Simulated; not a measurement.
## Resistivity from frozen vibrations: Re(0001) with 2 thermally displaced layers, 2x2

How much do lattice vibrations at 80 K scatter the electrons of Re? Layers with random displacements are laid between perfect leads, and the resistance is followed against their length.

Program: an electronic-structure code. Level of theory: plane-wave DFT, PBE, PAW files; ballistic transport by layer matching (Landauer), zero bias; PAW set soft_1. Results are calculated unless marked as measured.

**1. The starting structure**

The cell holds 48 atoms: 48 Re. Its edges and angles: a = 5.522 Å, b = 5.522 Å, c = 26.749 Å, α = 90.0°, β = 90.0°, γ = 120.0°. It derives from Re. Regions: lead, 40 atoms (40 Re); scattering region, 8 atoms (8 Re). The structure is stacked along c, and the current runs across the ab planes.

**2. With 2 displaced layers**

Each atom of 2 layers is moved at random, by amounts drawn from a normal law 0.0236 Å wide in each direction from the Debye model (430 K) at 80 K. The layers about the cell's end stay perfect and serve as the lead. Disorder leaves little or no symmetry, which makes such runs dear. Energies from -0.05 to 0.05 eV in steps of 0.05 eV are too few for the program's thermal sum, so it prints no conductance; for a metal the transmission near the Fermi level serves, at a fraction of the cost.

The input, input.yaml:

```yaml
crystal:
  lattice:
    - [5.5216, 0.0, 0.0]
    - [-2.7608, 4.7818458695, 0.0]
    - [0.0, 0.0, 26.7492]
  atoms:
    - { symbol: Re, position: [0.1666666667, 0.3333333333, 0.0416666667] }
    - { symbol: Re, position: [0.1666666667, 0.8333333333, 0.0416666667] }
    - { symbol: Re, position: [0.6666666667, 0.3333333333, 0.0416666667] }
    - { symbol: Re, position: [0.6666666667, 0.8333333333, 0.0416666667] }
    - { symbol: Re, position: [0.3333333333, 0.1666666667, 0.125] }
    - { symbol: Re, position: [0.3333333333, 0.6666666667, 0.125] }
    - { symbol: Re, position: [0.8333333333, 0.1666666667, 0.125] }
    - { symbol: Re, position: [0.8333333333, 0.6666666667, 0.125] }
    - { symbol: Re, position: [0.1666666667, 0.3333333333, 0.2083333333] }
    - { symbol: Re, position: [0.1666666667, 0.8333333333, 0.2083333333] }
    - { symbol: Re, position: [0.6666666667, 0.3333333333, 0.2083333333] }
    - { symbol: Re, position: [0.6666666667, 0.8333333333, 0.2083333333] }
    - { symbol: Re, position: [0.3333333333, 0.1666666667, 0.2916666667] }
    - { symbol: Re, position: [0.3333333333, 0.6666666667, 0.2916666667] }
    - { symbol: Re, position: [0.8333333333, 0.1666666667, 0.2916666667] }
    - { symbol: Re, position: [0.8333333333, 0.6666666667, 0.2916666667] }
    - { symbol: Re, position: [0.1666666667, 0.3333333333, 0.375] }
    - { symbol: Re, position: [0.1666666667, 0.8333333333, 0.375] }
    - { symbol: Re, position: [0.6666666667, 0.3333333333, 0.375] }
    - { symbol: Re, position: [0.6666666667, 0.8333333333, 0.375] }
    - { symbol: Re, position: [0.3335445467, 0.1660152479, 0.458897871] }
    - { symbol: Re, position: [0.33246059, 0.6640252418, 0.4586520822] }
    - { symbol: Re, position: [0.8412370431, 0.1713367922, 0.4577129851] }
    - { symbol: Re, position: [0.8263927276, 0.6635932547, 0.4583697625] }
    - { symbol: Re, position: [0.1561983358, 0.3322544556, 0.5405683863] }
    - { symbol: Re, position: [0.1621976763, 0.8306495524, 0.5413878456] }
    - { symbol: Re, position: [0.6709948628, 0.3384740431, 0.5415533623] }
    - { symbol: Re, position: [0.6708619978, 0.8300532097, 0.5419765256] }
    - { symbol: Re, position: [0.3333333333, 0.1666666667, 0.625] }
    - { symbol: Re, position: [0.3333333333, 0.6666666667, 0.625] }
    - { symbol: Re, position: [0.8333333333, 0.1666666667, 0.625] }
    - { symbol: Re, position: [0.8333333333, 0.6666666667, 0.625] }
    - { symbol: Re, position: [0.1666666667, 0.3333333333, 0.7083333333] }
    - { symbol: Re, position: [0.1666666667, 0.8333333333, 0.7083333333] }
    - { symbol: Re, position: [0.6666666667, 0.3333333333, 0.7083333333] }
    - { symbol: Re, position: [0.6666666667, 0.8333333333, 0.7083333333] }
    - { symbol: Re, position: [0.3333333333, 0.1666666667, 0.7916666667] }
    - { symbol: Re, position: [0.3333333333, 0.6666666667, 0.7916666667] }
    - { symbol: Re, position: [0.8333333333, 0.1666666667, 0.7916666667] }
    - { symbol: Re, position: [0.8333333333, 0.6666666667, 0.7916666667] }
    - { symbol: Re, position: [0.1666666667, 0.3333333333, 0.875] }
    - { symbol: Re, position: [0.1666666667, 0.8333333333, 0.875] }
    - { symbol: Re, position: [0.6666666667, 0.3333333333, 0.875] }
    - { symbol: Re, position: [0.6666666667, 0.8333333333, 0.875] }
    - { symbol: Re, position: [0.3333333333, 0.1666666667, 0.9583333333] }
    - { symbol: Re, position: [0.3333333333, 0.6666666667, 0.9583333333] }
    - { symbol: Re, position: [0.8333333333, 0.1666666667, 0.9583333333] }
    - { symbol: Re, position: [0.8333333333, 0.6666666667, 0.9583333333] }
kpoints:
  mp_grid: { grid: [5, 5, 1] }
hamiltonian:
  xc: pbe
  pseudopotentials: { kind: paw, paw: { folder: soft_1 } }
scf:
  occupations: { method: fermi_dirac, width: 0.1 }
output:
  transmission:
    leads: [[0, 8]]
    kmesh: [10, 10]
    e_range: [-0.05, 0.05]
    de: 0.05
  write_potential: true
  write_density: true
  volumetric_format: npy
  elf: true
```

The run is started by

```console
> dft run input.yaml --threads 4 --pin off --max-ram 15360MiB --backend cpu --events-out ev --progress --plain --runs-dir out
```

Numbers of over 12 decimals in the logs are rounded to 6 here.

What it wrote:

```text
Engine: dft, aarch64-unknown-linux-gnu
Pseudopotentials: kind: paw
Pseudopotential: Re, paw, valence charge 15, recommended cutoff 420 eV (normal), soft_1/Re.paw
Functional definition: PBE
  parameter kappa = 0.804
  parameter beta = 0.066725
  exchange = pbe_x(kappa = kappa, mu = beta*pi^2/3)
  correlation = pbe_c(beta = beta)
Crystal: 48 atoms, lattice volume = 706.271 Å³
Basis set: ecut = 420 eV, 13787 PW (Γ)
Bands: 432, of which v1, the nominal top of the filled ones, is band 360 counted from 1 (359 counted from 0)
Symmetry: 1 space group operations
Space group: P1 (ITA 1), of the structure as read, at distance tolerance 8.9e-5 Å
k-points: 13 of 25 (time reversal used)
Non-local potential: Re, projectors of the file, l = 0: 3, l = 1: 2, l = 2: 2, l = 3: 1
PAW form: soft (Blöchl's): semilocal exchange-correlation on the pseudo side does not see the compensation charge
PAW one-centre angular grid: Re, 590 points (default); XC on 64 Gauss nodes
Initial density: superposition of atomic densities (chi_scale 0.1, normalization cell)
Initial wavefunctions: pseudopotential atomic-orbital guess
Functional: x = pbe(κ = 0.804, μ = 0.219515), c = pbe(β = 0.066725)
SCF iter   1: F=—  HF=-521735.437175 eV  |F-HF|=—  |Δ(HF+E_count)|=         —  Δρ=6.03e-2  dr2=2.40e1  ethr=3.10e-3  ⟨swp⟩=5.0  Hψ=16909  notcnv=0  defer=1
preconditioner: auto → Kerker (q_TF=auto, 2.737 Å⁻¹)  [metal: Δε(μ)=0.019 eV  Ē_g=5.680 eV  σ=0.100 eV  W_gap=0.05  n_scr=268 (ndim 8)  ℏωp=25.6 eV  f_vac=0.000  D(μ)=42.33/eV (n_scr^D=406)]
SCF iter   2: F=—  HF=-521729.238400 eV  |F-HF|=—  |Δ(HF+E_count)|=    6.20e0  Δρ=3.47e-2  dr2=7.60e0  ethr=3.10e-3  ⟨swp⟩=2.0  Hψ=6917  notcnv=0  defer=285
SCF iter   3: F=—  HF=-521726.639885 eV  |F-HF|=—  |Δ(HF+E_count)|=    2.60e0  Δρ=3.47e-3  dr2=3.17e-2  ethr=1.06e-3  ⟨swp⟩=2.7  Hψ=10125  notcnv=0  defer=285
SCF iter   4: F=—  HF=-521726.651529 eV  |F-HF|=—  |Δ(HF+E_count)|=   1.16e-2  Δρ=5.20e-4  dr2=1.58e-3  ethr=4.40e-6  ⟨swp⟩=2.8  Hψ=11264  notcnv=0  defer=235
SCF iter   5: F=—  HF=-521726.651396 eV  |F-HF|=—  |Δ(HF+E_count)|=   1.34e-4  Δρ=8.14e-5  dr2=2.22e-5  ethr=2.19e-7  ⟨swp⟩=2.5  Hψ=9803  notcnv=0  defer=235
SCF iter   6: F=—  HF=-521726.652848 eV  |F-HF|=—  |Δ(HF+E_count)|=   1.45e-3  Δρ=1.16e-5  dr2=4.98e-7  ethr=3.09e-9  ⟨swp⟩=2.2  Hψ=9810  notcnv=0  defer=235
SCF iter   7: F=-521726.652848 eV  HF=-521726.652848 eV  |F-HF|=4.31e-9  |Δ(HF+E_count)|=   9.62e-8  Δρ=1.64e-6  dr2=1.42e-8  ethr=1.39e-11  ⟨swp⟩=7.3  Hψ=13400  notcnv=0
SCF 1 converged in 7 iterations: F = -521726.652848 eV  dr2 = 1.42e-8
  greatest PAW one-centre occupation: 1.000 electrons in one spin orbital (limit 2), on the Re atom at site 24 (counted from 0), in its partial waves of l = 0
transmission: 261 of 2600 steps passed
transmission: 520 of 2600 steps passed
[...]
transmission: 2600 of 2600 steps passed
SCF converged after 7 iterations
Free energy (F): -521726.652848 eV
Harris-Foulkes:  -521726.652848 eV  (|F-HF|=4.31e-9)
Internal energy: -521725.317792 eV  (E = F + TS)
E sigma→0 (E₀):  -521725.985320 eV
Entropy (-TS):   -1.335056 eV (-27.814 meV/atom)
Fermi energy:    24.052095 eV
--- Per-component energies (eV) ---
  E_band       = -3396.557323
  E_kinetic    = 25120.807382
  E_local      = -37062.545750  (includes V_loc(G=0)·N_el)
  E_nonlocal   = 3847.271573
  E_hartree    = 12955.527056
  E_xc         = -17123.728680
  E_vxc        = -13936.369203  (∫ρ·V_xc dr)
  E_paw        = -417822.022418  (= ΣΔE_a)
  E_vpaw       = -7276.764458  (= ΣTr[D̂ρ^β])
  E_aug_tail   = 0.002453  (compensation charges beyond the density's cutoff)
  E_ewald      = -91640.629408
  E_smearing   = -1.335056  (= −TS)
  E_closure    = 0.000000  (closes the sum)
  Σ components = -521726.652848   (vs F -521726.652848, Δ=0.00e0)
--- Band table (eV; the first three rows and the last of 13) ---
  k-point 0: bands = [... 356 lower, 24.4429, 24.4468, 24.6493, 24.6675, 24.6747, 24.6770, 24.6864, 24.9442, ... 68 higher]
  k-point 1: bands = [... 356 lower, 24.1347, 24.1710, 24.1777, 24.3202, 24.3319, 24.3383, 24.3434, 24.4107, ... 68 higher]
  k-point 2: bands = [... 356 lower, 23.5693, 23.6592, 23.8566, 23.8597, 23.9077, 23.9782, 23.9965, 24.0000, ... 68 higher]
  k-point 12: bands = [... 356 lower, 23.7151, 23.8165, 23.8193, 23.8683, 23.8734, 24.1010, 24.1628, 24.1671, ... 68 higher]
--- Transmission ---
  basis      : 235 plane waves across, 50 finite elements along
  points     : 52, standing for a mesh of 10 x 10
  energies   : 3 from -0.050000 to 0.050000 eV about the Fermi level, 0.050000 eV apart; the leads are filled to 0.000000 eV, and channels, transmission and decay are at 0.000000 eV
  crystal 0  : Re8, at the sites [0, 8], period 4.4582 Å, over 22.29 Å; its Hamiltonian steps by up to 3.9 meV
    offset         : up to 0.0000 Å between an atom of the period and one for which it stands
    channels       : 5.380000e0 a spin
    conductance    : none, the energies end too early or step too widely for 300 K: set another output.transmission.e_range or a lower de, or, where they end at an eighth of basis.ecutwfc, a higher one
  junction   : crystal 0 to crystal 0, 0.70 to 22.99 Å
    transmission   : 5.283249e0 a spin
    conductance    : none, the energies end too early or step too widely for 300 K: set another output.transmission.e_range or a lower de, or, where they end at an eighth of basis.ecutwfc, a higher one
```

The job ended after 12 min (4 threads of Arm Neoverse V1, shared host; peak memory 6.5 GiB; 44 min of CPU time).

The column dr2 measures how far the density is from self-consistency, as an energy; F and HF (Harris–Foulkes) agree once it is small.

This step gave:

```
free energy                                    : -521726.6528 eV
energy at zero smearing                        : -521725.9853 eV
Fermi energy                                   : 24.05 eV
cell area                                      : 26.40 Å²
transmission per spin nearest the Fermi level  : 5.283
open channels per spin nearest the Fermi level : 5.38
step of the lead's potential                   : 3.9 meV
```

Per spin. Transmission, zone mean against energy, zero at the Fermi level:

| energy (eV) | transmission, zone mean |
| --- | --- |
| -0.0500 | 5.21 |
| 0.0000 | 5.28 |
| 0.0500 | 5.01 |

Per spin. The open channels, zone mean, lead by energy, zero at the Fermi level:

| energy (eV) | open channels, zone mean, lead |
| --- | --- |
| -0.0500 | 5.32 |
| 0.0000 | 5.38 |
| 0.0500 | 5.12 |

Transmission over k1 and k2. At 0.0000 eV from the Fermi level.

Values, 10 rows by 10 columns:
```
 4.0  5.9  3.9  3.0  4.0  5.9  3.9  4.0  4.0  4.0
 4.8  3.9  4.0  3.9  3.9  4.0  4.0  4.9  3.9  3.9
 4.8  2.9  3.9  9.8  9.9  9.8  3.9  3.0  4.9  3.9
 3.9  3.9  3.9  9.9 10.8 10.9  9.9  3.9  3.9  3.9
 3.9  5.8  3.9  9.8 10.8 10.0 10.8  9.8  3.9  5.8
 3.9  3.9  3.9  3.9  9.9 10.9 10.8  9.9  3.9  3.9
 4.8  3.9  4.9  3.0  3.9  9.8  9.9  9.8  3.9  2.9
 4.8  3.9  3.9  4.9  4.0  4.0  3.9  3.9  4.0  3.9
 4.0  4.0  4.0  4.0  3.9  5.9  4.0  3.0  3.9  5.9
 4.0  3.9  4.8  4.8  3.9  3.9  3.9  4.8  4.8  3.9
```
Columns: k1 (b1) from -0.5 to 0.4; rows upwards: k2 (b2) from -0.5 to 0.4.

Open channels over k1 and k2. At 0.0000 eV from the Fermi level.

Ten even steps from '0' (3.0) to '9' (11.0):
```
1310131111
2111111211
2018881021
1118998111
1318989813
1111899811
2120188810
2112111111
1111131013
1122111221
```
Columns: k1 (b1) from -0.5 to 0.4; rows upwards: k2 (b2) from -0.5 to 0.4.

Valence density in the ca plane at fractional y = 0.166, with atoms of Re within 0.2 Å of it. It is the smooth field of the valence electrons, not physical close to the nuclei.

Values in e/Å³, 8 rows by 16 columns, each cell a mean:
```
0.5 0.6 4.0 1.5 0.4 0.4 2.6 3.3 0.5 0.5 0.9 4.2 0.9 0.4 0.4 3.2
0.4 0.7 5.6 2.1 0.4 0.4 3.4 4.3 0.4 0.4 1.2 5.9 1.2 0.4 0.4 4.4
0.9 0.4 1.2 0.6 0.8 0.6 0.7 0.9 0.5 0.8 0.5 1.3 0.5 0.9 0.5 1.0
1.2 0.4 0.5 0.4 1.0 0.7 0.4 0.5 0.5 1.0 0.4 0.6 0.4 1.1 0.6 0.5
0.5 0.6 4.0 1.5 0.4 0.4 2.3 3.3 0.4 0.4 0.9 4.2 0.9 0.4 0.4 3.2
0.4 0.7 5.6 2.1 0.4 0.4 3.3 4.5 0.4 0.3 1.2 5.9 1.2 0.4 0.4 4.4
0.9 0.4 1.2 0.6 0.8 0.6 0.8 1.0 0.5 0.8 0.4 1.3 0.5 0.9 0.5 1.0
1.2 0.4 0.5 0.4 1.0 0.7 0.5 0.5 0.6 1.2 0.4 0.6 0.4 1.1 0.6 0.5
```
Columns run along c (16.0 Å, from fractional 0.20 to 0.80 of the cell), rows up along a (5.5 Å). Atoms in or near the plane, at fractional coordinates: Re at (0.29, 0.33), Re at (0.29, 0.83), Re at (0.46, 0.33), Re at (0.46, 0.84), Re at (0.62, 0.33), Re at (0.62, 0.83), Re at (0.79, 0.33), Re at (0.79, 0.83).

ELF in the ca plane at fractional y = 0.166, with atoms of Re within 0.2 Å of it. It is the smooth field of the valence electrons, not physical close to the nuclei.

Values, 8 rows by 16 columns, each cell a mean:
```
0.31 0.35 0.60 0.41 0.34 0.35 0.49 0.54 0.35 0.32 0.37 0.62 0.37 0.32 0.35 0.53
0.35 0.37 0.63 0.46 0.38 0.38 0.53 0.58 0.36 0.36 0.40 0.65 0.41 0.36 0.37 0.58
0.33 0.31 0.38 0.33 0.31 0.31 0.33 0.35 0.30 0.31 0.31 0.39 0.32 0.32 0.31 0.36
0.37 0.30 0.32 0.33 0.33 0.30 0.33 0.32 0.29 0.33 0.32 0.32 0.32 0.35 0.29 0.33
0.31 0.35 0.60 0.41 0.34 0.35 0.47 0.54 0.35 0.32 0.37 0.62 0.37 0.32 0.35 0.53
0.35 0.37 0.63 0.46 0.38 0.38 0.52 0.59 0.37 0.37 0.41 0.65 0.41 0.36 0.37 0.58
0.33 0.31 0.38 0.33 0.31 0.31 0.34 0.36 0.32 0.31 0.32 0.39 0.32 0.32 0.31 0.36
0.37 0.30 0.32 0.33 0.33 0.30 0.34 0.34 0.30 0.36 0.31 0.32 0.32 0.35 0.29 0.33
```
Columns run along c (16.0 Å, from fractional 0.20 to 0.80 of the cell), rows up along a (5.5 Å). Atoms in or near the plane, at fractional coordinates: Re at (0.29, 0.33), Re at (0.29, 0.83), Re at (0.46, 0.33), Re at (0.46, 0.84), Re at (0.62, 0.33), Re at (0.62, 0.83), Re at (0.79, 0.33), Re at (0.79, 0.83).

Electrostatic potential energy in the ca plane at fractional y = 0.166, with atoms of Re within 0.2 Å of it. With pseudopotentials it is smooth inside the atoms' cores, unlike the true potential.

Ten even steps from '0' (-52 eV) to '9' (24 eV), each cell a mean:
```
98999743479998999732479988899843479998999853
99998400159999998400158999999510048999999620
99998400159999998400048999999510038999999610
99999521369999999621369999999631258999999731
87899865789987899876789987899875689987899975
65799999999865689999999976789999999975689999
65799999999865789999999976789999999975689999
87899865789987899865689988899875689987899975
99999521269999999621269999999621258999999731
99998400159999998400048999999510038999999510
99998400159999999510158999999510148999999620
88999743579988999743479998999853479998899853
76799987899976799987899976799987899976789987
65799999999865689999999865689999999975689999
76799988899976799987899976799988899976789988
```
Columns run along c (16.0 Å, from fractional 0.20 to 0.80 of the cell; values clipped at the 3rd and 97th percentile), rows up along a (5.5 Å). Atoms in or near the plane, at fractional coordinates: Re at (0.29, 0.33), Re at (0.29, 0.83), Re at (0.46, 0.33), Re at (0.46, 0.84), Re at (0.62, 0.33), Re at (0.62, 0.83), Re at (0.79, 0.33), Re at (0.79, 0.83).

Over the solved energies the transmission per spin lies between 5.01 and 5.28, out of 5.27 channels of the lead on average (up to 5.38).

(Continued in part 2 of 2.)

[Logs are printed without paths, hosts, clocks, repeated set-up lines and the standing remarks that a program may print on its own settings, such as how far it seeks lower states.]

[Hosts, paths, dates, database ids (printed as entryN), source tags and the programs' standing remarks are cut or masked in the printed files.]
